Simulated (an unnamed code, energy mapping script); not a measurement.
# CrTe in the zinc-blende structure: energy mapping under PBE+U (2.45 eV), part 2 of 3

How strongly do the moments of CrTe in the zinc-blende structure couple under PBE+U (2.45 eV)? The plan is to run several orders and fit a Heisenberg model.

PBE with U = 2.45 eV on Cr d, ortho-atomic projectors; plane waves, U on orthogonalised atomic orbitals unless named otherwise, collinear spin, no spin–orbit coupling.

So far. Step 4 (Run 1 (parallel; cell A, 4 atoms)): The run ends ferromagnetic.

## (5) Run 2 (compensated +−; cell A, 4 atoms)

This order reverses 6 of the 12 neighbours at 4.52 Å, 6 of the 6 neighbours at 6.39 Å and 12 of the 24 neighbours at 7.83 Å, counted for an average magnetic atom.

input.yaml

```yaml
crystal:
  lattice:
    - [0.0, -3.195802808, -3.195802808]
    - [-3.195802808, 0.0, -3.195802808]
    - [3.195802808, 3.195802808, -6.391605616]
  atoms:
    - { symbol: Cr, position: [0.5, 0.5, 0.5], spin: 3.0 }
    - { symbol: Cr, position: [0.0, 0.0, 0.0], spin: -3.0 }
    - { symbol: Te, position: [0.125, 0.125, 0.625] }
    - { symbol: Te, position: [0.625, 0.625, 0.125] }
magnetization:
  spin_polarized: true
kpoints:
  mp_grid: { grid: [9, 9, 9] }
hamiltonian:
  xc: pbe
  hubbard:
    sites:
      - { species: Cr, l: d, u_eff: 2.45 }
      - { site: 0, l: d, u_eff: 2.45, starting_ns: [{ spin: up, occupation_matrix: cr1_major }, { spin: down, occupation_matrix: cr1_minor }] }
      - { site: 1, l: d, u_eff: 2.45, starting_ns: [{ spin: up, occupation_matrix: cr1_minor }, { spin: down, occupation_matrix: cr1_major }] }
    projectors: ortho-atomic
    occupation_matrices:
      cr1_major:
        matrix:
          - [0.971, 0.0, 0.0, 0.0, 0.0]
          - [0.0, 0.881, 0.0, 0.0, 0.0]
          - [0.0, 0.0, 0.881, 0.0, 0.0]
          - [0.0, 0.0, 0.0, 0.971, 0.0]
          - [0.0, 0.0, 0.0, 0.0, 0.881]
      cr1_minor:
        matrix:
          - [0.026, 0.0, 0.0, 0.0, 0.0]
          - [0.0, 0.067, 0.0, 0.0, 0.0]
          - [0.0, 0.0, 0.067, 0.0, 0.0]
          - [0.0, 0.0, 0.0, 0.026, 0.0]
          - [0.0, 0.0, 0.0, 0.0, 0.067]
scf:
  occupations: { method: fermi_dirac, width: 0.03 }
output:
  eigenvalues: true
  write_density: true
  write_potential: true
  elf: true
  volumetric_format: npy
```

Launch:

```console
dft run input.yaml --threads 4 --pin off --max-ram 8192MiB --backend cpu --events-out ev --progress --plain --runs-dir out
```

Numbers of over 12 decimals in the logs are rounded to 6 here.

What it wrote:

```text
[...]
Crystal: 4 atoms, lattice volume = 130.557 Å³
Basis set: ecut = 420 eV, 2503 PW (Γ)
Bands: 40, of which v1, the nominal top of the filled ones, is band 30 counted from 1 (29 counted from 0)
Symmetry: 6 space group operations
[...]
k-points: 85 of 729 (time reversal used)
[...]
Starting moments: Σ|m| = 6 μB on 2 of 4 sites
Starting magnetic order: antiferromagnet; a translation exchanges its spin sublattices: spin-degenerate at every k-point
[...]
SCF iter   1: F=—  HF=-20712.588027 eV  |F-HF|=—  |Δ(HF+E_count)|=         —  Δρ=3.58e-2 (↑3.58e-2 ↓3.58e-2)  dr2=6.76e0  dr2_m=4.08e-1  M=0.000 μB ∫|m|=8.043 μB  β_m=1.00  ethr=3.10e-3  ⟨swp⟩=6.0  Hψ=13754  notcnv=0
[...]
SCF iter  17: F=-20712.596812 eV  HF=-20712.596812 eV  |F-HF|=1.04e-8  |Δ(HF+E_count)|=   4.87e-8  Δρ=2.05e-6 (↑2.05e-6 ↓2.05e-6)  dr2=2.94e-8  dr2_m=1.08e-9  M=0.000 μB ∫|m|=9.242 μB  ethr=1.67e-10  ⟨swp⟩=10.1  Hψ=9351  notcnv=0
SCF 1 converged in 17 iterations: F = -20712.596812 eV  dr2 = 2.94e-8
[...]
SCF converged after 17 iterations
Magnetization: 0.0000 μB (30.0000 up, 30.0000 down)
Absolute magnetization: 9.2502 μB (∫|ρ↑−ρ↓|, with the PAW one-centre terms)
[...]
Per-site moments (μB) at R_I (Å): [(3.860076, 1.141654), (-3.860076, 1.141654), (-0.179138, 1.141654), (0.179138, 1.141654)]
Free energy (F): -20712.596812 eV
[...]
Internal energy: -20712.583651 eV  (E = F + TS)
E sigma→0 (E₀):  -20712.590231 eV
Entropy (-TS):   -0.013161 eV (-3.290 meV/atom)
Fermi energy:    6.350267 eV
[...]
--- Specified on-site occupations, and those of the state reported ---
  electrons in the specified blocks: 9.6760 specified, 9.6452 found
[...]
--- Band table (eV; the first three rows and the last of 170) ---
  k-point 0 ↑: bands = [... 26 lower, 5.3103, 5.3103, 6.7913, 7.5064, 7.5064, 8.7125, 9.9978, 10.1903, ... 6 higher]
  k-point 1 ↑: bands = [... 26 lower, 5.3065, 5.3065, 6.7007, 7.5036, 7.5036, 8.8282, 10.0224, 10.1981, ... 6 higher]
  k-point 2 ↑: bands = [... 26 lower, 5.2966, 5.2966, 6.5014, 7.4964, 7.4964, 9.0928, 10.0983, 10.2176, ... 6 higher]
  k-point 84 ↓: bands = [... 26 lower, 4.6149, 5.1329, 5.4864, 5.7320, 5.8641, 9.3953, 9.7613, 10.1635, ... 6 higher]
Occupation matrices written to <dir>
```

Wall time 21 s (4 threads of Arm Neoverse V2, shared host); peak memory 0.89 GiB.

Spin moment in the sphere by atom:

| atom | spin moment in the sphere (μB) |
| --- | --- |
| Cr1 | 3.86 |
| Cr2 | -3.86 |
| Te3 | -0.18 |
| Te4 | 0.18 |

The run ends antiferromagnetic, 219.07 meV a magnetic atom above the parallel order of its cell (energies taken at zero occupation width, not the printed F).

Spin density in the ac plane at fractional y = 0.000, with atoms of Cr within 0.2 Å of it.

Ten even steps from '0' (-5.1 e/Å³) to '9' (0.0 e/Å³), each cell a mean:
```
25899999999985
77899999999998
99999999999999
99999999999999
99999999999999
99999999999999
99999999999999
99999999999999
99999999999999
99999999999999
99999999999999
99999999999999
99999999999999
99999999999999
99999999999999
99999999999999
99999999999999
99999999999999
99999999999999
99999999999999
99999999999999
89999999999988
57999999999975
05899999999972
```
Columns run along a (4.5 Å), rows up along c (7.8 Å). Atoms in or near the plane, at fractional coordinates: Cr at (0.00, 0.00).

ELF in the ac plane at fractional y = 0.000, with atoms of Cr within 0.2 Å of it. It is the smooth field of the valence electrons, not physical close to the nuclei.

Ten even steps from '0' (0.02) to '9' (0.93), each cell a mean:
```
98511344431158
66411122221125
22111111111111
33332100000123
66665310000246
66666531000357
54455652001366
43124564101366
53113565200366
54223566310256
65445566310136
66666665310024
45666654210012
13444432100000
00112110000000
00000000000000
00000000000000
00011111000000
11123333211111
11234554321111
11245665532112
52135666641245
86224666641268
98412566541279
```
Columns run along a (4.5 Å), rows up along c (7.8 Å). Atoms in or near the plane, at fractional coordinates: Cr at (0.00, 0.00).

## (6) Order 3: parallel, cell B of 4 atoms

A new cell needs its own zero of energy.

This run holds the same structure in another cell (c 7.828 → 6.392 Å, α 73.2 → 90.0°, β 73.2 → 90.0°, γ 60.0 → 90.0°).

input.yaml

```yaml
crystal:
  lattice:
    - [0.0, -3.195802808, -3.195802808]
    - [0.0, 3.195802808, -3.195802808]
    - [6.391605616, 0.0, 0.0]
  atoms:
    - { symbol: Cr, position: [0.5, 0.5, 0.5], spin: 3.0 }
    - { symbol: Cr, position: [0.0, 0.0, 0.0], spin: 3.0 }
    - { symbol: Te, position: [0.0, 0.5, 0.75] }
    - { symbol: Te, position: [0.5, 0.0, 0.25] }
magnetization:
  spin_polarized: true
kpoints:
  mp_grid: { grid: [8, 8, 6] }
hamiltonian:
  xc: pbe
  hubbard:
    sites:
      - { species: Cr, l: d, u_eff: 2.45 }
      - { site: 0, l: d, u_eff: 2.45, starting_ns: [{ spin: up, occupation_matrix: cr1_major }, { spin: down, occupation_matrix: cr1_minor }] }
      - { site: 1, l: d, u_eff: 2.45, starting_ns: [{ spin: up, occupation_matrix: cr1_major }, { spin: down, occupation_matrix: cr1_minor }] }
    projectors: ortho-atomic
    occupation_matrices:
      cr1_major:
        matrix:
          - [0.971, 0.0, 0.0, 0.0, 0.0]
          - [0.0, 0.881, 0.0, 0.0, 0.0]
          - [0.0, 0.0, 0.881, 0.0, 0.0]
          - [0.0, 0.0, 0.0, 0.971, 0.0]
          - [0.0, 0.0, 0.0, 0.0, 0.881]
      cr1_minor:
        matrix:
          - [0.026, 0.0, 0.0, 0.0, 0.0]
          - [0.0, 0.067, 0.0, 0.0, 0.0]
          - [0.0, 0.0, 0.067, 0.0, 0.0]
          - [0.0, 0.0, 0.0, 0.026, 0.0]
          - [0.0, 0.0, 0.0, 0.0, 0.067]
scf:
  occupations: { method: fermi_dirac, width: 0.03 }
output:
  eigenvalues: true
```

What it wrote:

```text
[...]
Crystal: 4 atoms, lattice volume = 130.557 Å³
Basis set: ecut = 420 eV, 2541 PW (Γ)
Bands: 40, of which v1, the nominal top of the filled ones, is band 30 counted from 1 (29 counted from 0)
Symmetry: 16 space group operations
[...]
k-points: 60 of 384 (time reversal used)
[...]
Starting moments: Σ|m| = 6 μB on 2 of 4 sites
[...]
k-point 0 ↑: bands = [... 26 lower, 4.5523, 4.5543, 4.6971, 4.7837, 4.9336, 5.7083, 5.7083, 8.1610, ... 6 higher]
  k-point 1 ↑: bands = [... 26 lower, 4.5348, 4.5637, 4.5888, 4.6874, 5.2852, 5.8652, 5.8652, 7.5605, ... 6 higher]
  k-point 2 ↑: bands = [... 26 lower, 4.4732, 4.4928, 4.5895, 4.6609, 5.8197, 6.2693, 6.2693, 6.9654, ... 6 higher]
  k-point 59 ↓: bands = [... 26 lower, 9.1415, 9.1415, 9.8892, 9.8892, 10.3812, 10.3812, 10.4756, 10.4756, ... 6 higher]
Occupation matrices written to <dir>
[key lines of the parts left out:]
SCF converged after 19 iterations
Magnetization: 8.0000 μB (34.0000 up, 26.0000 down)
Free energy (F): -20713.028554 eV
Fermi energy:    6.493593 eV
```

Wall time 31 s (4 threads); peak memory 0.77 GiB.

The run ends ferromagnetic. For each magnetic atom its energy differs from the parallel run of the first cell by 1.76 meV, an error that one common reference would have brought in.

## (7) Compensated +− start in cell B (4 atoms)

This order reverses 8 of the 12 neighbours at 4.52 Å, 0 of the 6 neighbours at 6.39 Å and 16 of the 24 neighbours at 7.83 Å, counted for an average magnetic atom.

input.yaml, as its differences from that of step 6:

```diff
@@ -7,3 +7,3 @@
     - { symbol: Cr, position: [0.5, 0.5, 0.5], spin: 3.0 }
-    - { symbol: Cr, position: [0.0, 0.0, 0.0], spin: 3.0 }
+    - { symbol: Cr, position: [0.0, 0.0, 0.0], spin: -3.0 }
     - { symbol: Te, position: [0.0, 0.5, 0.75] }
@@ -20,3 +20,3 @@
       - { site: 0, l: d, u_eff: 2.45, starting_ns: [{ spin: up, occupation_matrix: cr1_major }, { spin: down, occupation_matrix: cr1_minor }] }
-      - { site: 1, l: d, u_eff: 2.45, starting_ns: [{ spin: up, occupation_matrix: cr1_major }, { spin: down, occupation_matrix: cr1_minor }] }
+      - { site: 1, l: d, u_eff: 2.45, starting_ns: [{ spin: up, occupation_matrix: cr1_minor }, { spin: down, occupation_matrix: cr1_major }] }
     projectors: ortho-atomic
```

What it wrote:

```text
[...]
Crystal: 4 atoms, lattice volume = 130.557 Å³
Basis set: ecut = 420 eV, 2541 PW (Γ)
Bands: 40, of which v1, the nominal top of the filled ones, is band 30 counted from 1 (29 counted from 0)
Symmetry: 8 space group operations
[...]
k-points: 60 of 384 (time reversal used)
[...]
Starting moments: Σ|m| = 6 μB on 2 of 4 sites
[...]
k-point 0 ↑: bands = [... 26 lower, 4.7000, 4.7554, 6.5793, 7.0125, 7.0125, 8.7309, 9.5844, 9.6343, ... 6 higher]
  k-point 1 ↑: bands = [... 26 lower, 4.7393, 4.7778, 6.4411, 6.9822, 6.9822, 9.0018, 9.6690, 9.7901, ... 6 higher]
  k-point 2 ↑: bands = [... 26 lower, 4.8171, 4.8171, 6.2516, 6.9194, 6.9194, 9.5395, 9.7772, 10.3215, ... 6 higher]
  k-point 59 ↓: bands = [... 26 lower, 4.6871, 5.1088, 5.1088, 5.2093, 5.5722, 9.6829, 9.6829, 10.2325, ... 6 higher]
Occupation matrices written to <dir>
[key lines of the parts left out:]
SCF converged after 17 iterations
Magnetization: -0.0000 μB (30.0000 up, 30.0000 down)
Free energy (F): -20712.448631 eV
Fermi energy:    6.347032 eV
```

Wall time 24 s (4 threads); peak memory 0.8 GiB.

The run ends antiferromagnetic, 291.31 meV a magnetic atom above the parallel order of its cell (energies taken at zero occupation width, not the printed F).

## (8) Parallel start in cell C (6 atoms)

A new cell needs its own zero of energy.

input.yaml

```yaml
crystal:
  lattice:
    - [0.0, 3.195802808, 3.195802808]
    - [-3.195802808, 0.0, -3.195802808]
    - [-6.391605616, -6.391605616, 6.391605616]
  atoms:
    - { symbol: Cr, position: [0.0, 0.0, 0.0], spin: 3.0 }
    - { symbol: Cr, position: [0.333333333, 0.666666667, 0.666666667], spin: 3.0 }
    - { symbol: Cr, position: [0.666666667, 0.333333333, 0.333333333], spin: 3.0 }
    - { symbol: Te, position: [0.333333333, 0.666666667, 0.916666667] }
    - { symbol: Te, position: [0.666666667, 0.333333333, 0.583333333] }
    - { symbol: Te, position: [0.0, 0.0, 0.25] }
magnetization:
  spin_polarized: true
kpoints:
  mp_grid: { grid: [9, 9, 4] }
hamiltonian:
  xc: pbe
  hubbard:
    sites:
      - { species: Cr, l: d, u_eff: 2.45 }
      - { site: 0, l: d, u_eff: 2.45, starting_ns: [{ spin: up, occupation_matrix: cr1_major }, { spin: down, occupation_matrix: cr1_minor }] }
      - { site: 1, l: d, u_eff: 2.45, starting_ns: [{ spin: up, occupation_matrix: cr1_major }, { spin: down, occupation_matrix: cr1_minor }] }
      - { site: 2, l: d, u_eff: 2.45, starting_ns: [{ spin: up, occupation_matrix: cr1_major }, { spin: down, occupation_matrix: cr1_minor }] }
    projectors: ortho-atomic
    occupation_matrices:
      cr1_major:
        matrix:
          - [0.971, 0.0, 0.0, 0.0, 0.0]
          - [0.0, 0.881, 0.0, 0.0, 0.0]
          - [0.0, 0.0, 0.881, 0.0, 0.0]
          - [0.0, 0.0, 0.0, 0.971, 0.0]
          - [0.0, 0.0, 0.0, 0.0, 0.881]
      cr1_minor:
        matrix:
          - [0.026, 0.0, 0.0, 0.0, 0.0]
          - [0.0, 0.067, 0.0, 0.0, 0.0]
          - [0.0, 0.0, 0.067, 0.0, 0.0]
          - [0.0, 0.0, 0.0, 0.026, 0.0]
          - [0.0, 0.0, 0.0, 0.0, 0.067]
scf:
  occupations: { method: fermi_dirac, width: 0.03 }
output:
  eigenvalues: true
```

What it wrote:

```text
[...]
Crystal: 6 atoms, lattice volume = 195.835 Å³
Basis set: ecut = 420 eV, 3787 PW (Γ)
Bands: 60, of which v1, the nominal top of the filled ones, is band 45 counted from 1 (44 counted from 0)
Symmetry: 18 space group operations
[...]
k-points: 43 of 324 (time reversal used)
[...]
Starting moments: Σ|m| = 9 μB on 3 of 6 sites
[...]
k-point 0 ↑: bands = [... 41 lower, 4.6067, 4.6067, 4.6067, 4.6067, 5.5394, 5.5394, 7.3209, 7.3209, ... 11 higher]
  k-point 1 ↑: bands = [... 41 lower, 4.5635, 4.5635, 4.6586, 4.6586, 5.1765, 6.1018, 7.1276, 7.1276, ... 11 higher]
  k-point 2 ↑: bands = [... 41 lower, 4.5461, 4.5461, 4.6826, 4.6826, 5.0515, 6.7974, 6.7974, 7.0556, ... 11 higher]
  k-point 42 ↓: bands = [... 41 lower, 9.3084, 9.9100, 9.9100, 9.9100, 10.2382, 10.2382, 10.2382, 10.6531, ... 11 higher]
Occupation matrices written to <dir>
[key lines of the parts left out:]
SCF converged after 16 iterations
Magnetization: 12.0000 μB (51.0000 up, 39.0000 down)
Free energy (F): -31069.547782 eV
Fermi energy:    6.489972 eV
```

It took 40 s on 4 threads; peak memory 1.1 GiB; 2.6 min of CPU time.

The run ends ferromagnetic. For each magnetic atom its energy differs from the parallel run of the first cell by -0.25 meV, an error that one common reference would have brought in.

## (9) Run 6 (uncompensated ++−; cell C, 6 atoms)

This order reverses 4 of the 12 neighbours at 4.52 Å, 4 of the 6 neighbours at 6.39 Å and 12 of the 24 neighbours at 7.83 Å, counted for an average magnetic atom.

input.yaml, as its differences from that of step 8:

```diff
@@ -8,3 +8,3 @@
     - { symbol: Cr, position: [0.333333333, 0.666666667, 0.666666667], spin: 3.0 }
-    - { symbol: Cr, position: [0.666666667, 0.333333333, 0.333333333], spin: 3.0 }
+    - { symbol: Cr, position: [0.666666667, 0.333333333, 0.333333333], spin: -3.0 }
     - { symbol: Te, position: [0.333333333, 0.666666667, 0.916666667] }
@@ -23,3 +23,3 @@
       - { site: 1, l: d, u_eff: 2.45, starting_ns: [{ spin: up, occupation_matrix: cr1_major }, { spin: down, occupation_matrix: cr1_minor }] }
-      - { site: 2, l: d, u_eff: 2.45, starting_ns: [{ spin: up, occupation_matrix: cr1_major }, { spin: down, occupation_matrix: cr1_minor }] }
+      - { site: 2, l: d, u_eff: 2.45, starting_ns: [{ spin: up, occupation_matrix: cr1_minor }, { spin: down, occupation_matrix: cr1_major }] }
     projectors: ortho-atomic
```

What it wrote:

```text
[...]
Crystal: 6 atoms, lattice volume = 195.835 Å³
Basis set: ecut = 420 eV, 3787 PW (Γ)
Bands: 60, of which v1, the nominal top of the filled ones, is band 45 counted from 1 (44 counted from 0)
Symmetry: 6 space group operations
[...]
k-points: 43 of 324 (time reversal used)
[...]
Starting moments: Σ|m| = 9 μB on 3 of 6 sites
[...]
k-point 0 ↑: bands = [... 41 lower, 5.3436, 5.3436, 5.5806, 7.2389, 7.2389, 7.3581, 7.7851, 7.7851, ... 11 higher]
  k-point 1 ↑: bands = [... 41 lower, 5.3452, 5.3452, 5.6754, 7.1323, 7.2430, 7.2430, 7.7769, 7.7769, ... 11 higher]
  k-point 2 ↑: bands = [... 41 lower, 5.3467, 5.3467, 5.7871, 6.9269, 7.2473, 7.2473, 7.7686, 7.7686, ... 11 higher]
  k-point 42 ↓: bands = [... 41 lower, 5.5789, 5.6841, 5.8184, 9.2815, 9.4602, 9.6981, 9.9801, 10.0276, ... 11 higher]
Occupation matrices written to <dir>
[key lines of the parts left out:]
SCF converged after 21 iterations
Magnetization: 3.8769 μB (46.9384 up, 43.0616 down)
Free energy (F): -31069.137792 eV
Fermi energy:    6.423205 eV
```

The job ended after 50 s (4 threads; peak memory 1.1 GiB; 3.3 min of CPU time).

The run ends ferrimagnetic, 138.13 meV a magnetic atom above the parallel order of its cell (energies taken at zero occupation width, not the printed F).

## (10) Order 7: parallel, cell D of 6 atoms

A new cell needs its own zero of energy.

This run holds the same structure in another cell (b 4.520 → 6.392 Å, c 11.071 → 7.828 Å, α 90.0 → 114.1°, β 90.0 → 106.8°, γ 120.0 → 90.0°).

input.yaml

```yaml
crystal:
  lattice:
    - [0.0, -3.195802808, -3.195802808]
    - [-6.391605616, 0.0, 0.0]
    - [3.195802808, 6.391605616, -3.195802808]
  atoms:
    - { symbol: Cr, position: [0.666666667, 0.666666667, 0.333333333], spin: 3.0 }
    - { symbol: Cr, position: [0.333333333, 0.333333333, 0.666666667], spin: 3.0 }
    - { symbol: Cr, position: [0.0, 0.0, 0.0], spin: 3.0 }
    - { symbol: Te, position: [0.166666667, 0.416666667, 0.333333333] }
    - { symbol: Te, position: [0.833333333, 0.083333333, 0.666666667] }
    - { symbol: Te, position: [0.5, 0.75, 0.0] }
magnetization:
  spin_polarized: true
kpoints:
  mp_grid: { grid: [9, 9, 9] }
hamiltonian:
  xc: pbe
  hubbard:
    sites:
      - { species: Cr, l: d, u_eff: 2.45 }
      - { site: 0, l: d, u_eff: 2.45, starting_ns: [{ spin: up, occupation_matrix: cr1_major }, { spin: down, occupation_matrix: cr1_minor }] }
      - { site: 1, l: d, u_eff: 2.45, starting_ns: [{ spin: up, occupation_matrix: cr1_major }, { spin: down, occupation_matrix: cr1_minor }] }
      - { site: 2, l: d, u_eff: 2.45, starting_ns: [{ spin: up, occupation_matrix: cr1_major }, { spin: down, occupation_matrix: cr1_minor }] }
    projectors: ortho-atomic
    occupation_matrices:
      cr1_major:
        matrix:
          - [0.971, 0.0, 0.0, 0.0, 0.0]
          - [0.0, 0.881, 0.0, 0.0, 0.0]
          - [0.0, 0.0, 0.881, 0.0, 0.0]
          - [0.0, 0.0, 0.0, 0.971, 0.0]
          - [0.0, 0.0, 0.0, 0.0, 0.881]
      cr1_minor:
        matrix:
          - [0.026, 0.0, 0.0, 0.0, 0.0]
          - [0.0, 0.067, 0.0, 0.0, 0.0]
          - [0.0, 0.0, 0.067, 0.0, 0.0]
          - [0.0, 0.0, 0.0, 0.026, 0.0]
          - [0.0, 0.0, 0.0, 0.0, 0.067]
scf:
  occupations: { method: fermi_dirac, width: 0.03 }
output:
  eigenvalues: true
```

What it wrote:

```text
[...]
Crystal: 6 atoms, lattice volume = 195.835 Å³
Basis set: ecut = 420 eV, 3795 PW (Γ)
Bands: 60, of which v1, the nominal top of the filled ones, is band 45 counted from 1 (44 counted from 0)
Symmetry: 12 space group operations
[...]
k-points: 125 of 729 (time reversal used)
[...]
Starting moments: Σ|m| = 9 μB on 3 of 6 sites
[...]
k-point 0 ↑: bands = [... 41 lower, 4.6070, 4.6070, 4.6413, 4.6413, 5.3307, 5.3307, 5.4198, 5.4198, ... 11 higher]
  k-point 1 ↑: bands = [... 41 lower, 4.5841, 4.6058, 4.6699, 4.6700, 5.1565, 5.3903, 5.4927, 5.5367, ... 11 higher]
  k-point 2 ↑: bands = [... 41 lower, 4.5698, 4.6336, 4.6876, 4.7103, 5.0150, 5.4735, 5.5733, 5.7838, ... 11 higher]
  k-point 124 ↓: bands = [... 41 lower, 9.6247, 9.9145, 9.9145, 10.2053, 10.2053, 10.2168, 10.2177, 10.6634, ... 11 higher]
Occupation matrices written to <dir>
[key lines of the parts left out:]
SCF converged after 16 iterations
Magnetization: 12.0000 μB (51.0000 up, 39.0000 down)
Free energy (F): -31069.546259 eV
Fermi energy:    6.505952 eV
```

Elapsed: 1.9 min, on 4 threads; peak memory 2.3 GiB; 7.4 min of CPU time.

The run ends ferromagnetic. For each magnetic atom its energy differs from the parallel run of the first cell by 0.33 meV, an error that one common reference would have brought in.

(Continued in part 3 of 3.)

[Logs and program files are shortened in this print: banners, set-up blocks, solver, clock and traceback lines can be left out without a mark of their own.]

[Logs are printed without paths, hosts, clocks, repeated set-up lines and the standing remarks that a program may print on its own settings, such as how far it seeks lower states.]

[Hosts, paths, dates, database ids (printed as entryN), source tags and the programs' standing remarks are cut or masked in the printed files.]

[Where a cell is said to come from a database of computed structures, the database is the Materials Project.]
